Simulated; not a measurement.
Entries from a set of simulations; values are calculated unless marked as measured.

**Li(100) + 1 layer Pb(100) / 5.0 Å vacuum / Li(100): current against voltage**

The cell holds 29 atoms: 28 Li and 1 Pb. Cell: a = 3.510 Å, b = 3.510 Å, c = 66.739 Å, α = 90.0°, β = 90.0°, γ = 90.0°. It derives from Li and Pb. Regions: left lead, 15 atoms (14 Li and 1 Pb); right lead, 14 atoms (14 Li). Vacuum lies along c.

| Quantity | Value |
| --- | --- |
| method | plane-wave DFT, PBE, PAW files; density and current solved under bias between two reservoirs (Landauer), atoms on ideal sites; PAW set soft_1 (and 1 further level or step) |
| program | unnamed code |
| settings of one run | cutoff 420 eV, 6×6×1 k-mesh, Fermi-Dirac occupations, smearing width 0.1 eV, lead face Li(100), overlayer Pb(100), overlayer layers 1, gap 5 A, plane to plane, PAW set soft 1 |
| cost | 1 run, 13 min in all on 4 threads of Arm Neoverse V1, shared host (the runs of this entry) |
| notes | The program’s warnings: xc potential rough in thin density. On every other k-point the current differs by up to 5.5 % (at -1 V), a sign, though no proof, that the mesh serves. Spin-orbit coupling is left out, which matters for Pb. |
| conductance at 0 V | 9.6e13 S/m² |
| current density at -1 V | -7.10e13 A/m² |
| current density at -0.5 V | -4.20e13 A/m² |
| current density at 0.5 V | 5.47e13 A/m² |
| current density at 1 V | 1.15e14 A/m² |
| voltage drop at 1 V | 0.904 V |

The junction passes 1.2e14 A/m² at 1 V and has a conductance of 9.6e13 S/m² at 0 V. With 0.15 G0 per surface cell the junction lies between tunnelling and contact.

[Hosts, paths, dates, database ids (printed as entryN), source tags and the programs' standing remarks are cut or masked in the printed files.]
